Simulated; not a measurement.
Related calculations, starting from MoSeS (2H monolayer (Janus)).

The cell holds 3 atoms: 1 Mo, 1 S and 1 Se. Its edges and angles: a = 3.252 Å, b = 3.252 Å, c = 29.700 Å, α = 90.0°, β = 90.0°, γ = 120.0°. Vacuum lies along c.

```
Mo S Se
1.0
     3.25164    0.00000    0.00000
    -1.62582    2.81600    0.00000
     0.00000    0.00000   29.70000
Mo S Se
1 1 1
Cartesian
  0.0000 1.8773 14.9379
  1.6258 0.9387 16.4654
  1.6258 0.9387 13.2346
```

The structure was relaxed with PBE. The runs that relaxed it are not among those shown. PAW set soft_2, made with PBE.

G0W0 on PBE, 9×9×1 mesh, default PAW files, bands and screening cutoff raised together. Program: an electronic-structure code.

```tsv
run	1000 / bands	G0W0 gap (eV)
1326 bands, 165 eV	0.7541	2.268
730 bands, 110 eV	1.37	2.267
135 bands, 33 eV	7.407	2.262
```

Q: Fit the values against 1000 / bands by a straight line and predict the withheld run, 349 bands, 66 eV (1000 / bands = 2.865). How good is the prediction?

Least squares: the means are x = 3.177 and y = 2.266 eV; Σ(x − x̄)(y − ȳ) = -0.0224 and Σ(x − x̄)² = 27.03, so the slope is -0.0008288.

G0W0: 2.268 −0.00083 x eV, with an r.m.s. residual of 0.000 eV. It predicts 2.266 eV; the run gave 2.258 eV, a miss of −0.008 eV, 80 % of the range of the series.

The intercept estimates the gap at the basis limit on this mesh; the two highest rungs alone give 2.269 eV.

Limits: not at the basis limit; coarse mesh for a sheet; no spin-orbit coupling.

[Paths, hosts, dates, memory and timing lines, banners, echoed tables and standing remarks are left out of the program output.]

Wall times in the study that this comes from, which may hold more runs than are used here (G0W0, PBE, MoSeS, 3 atoms, k-mesh 9×9×1, cutoff 420 eV, contour deformation), all on 1 × NVIDIA H100 80GB HBM3 (shared by up to 6 runs) with 3 threads of AMD EPYC 7R13 (Zen 3), shared host:

| empty bands | screening cutoff | wall time |
| --- | --- | --- |
| 712 | 110 eV | 2.4 min |
| 331 | 66 eV | 71 s |
| 117 | 33 eV | 23 s |
| 1308 | 165 eV | 6 min |

[Logs are printed without paths, hosts, clocks, repeated set-up lines and the standing remarks that a program may print on its own settings, such as how far it seeks lower states.]

[Runs of the session that timed out or met a known fault of the program may be left out.]

[Cells called generated may have been cut or substituted from an entry of the Crystallography Open Database or the Materials Project.]

[Hosts, paths, dates, database ids (printed as entryN), source tags and the programs' standing remarks are cut or masked in the printed files.]
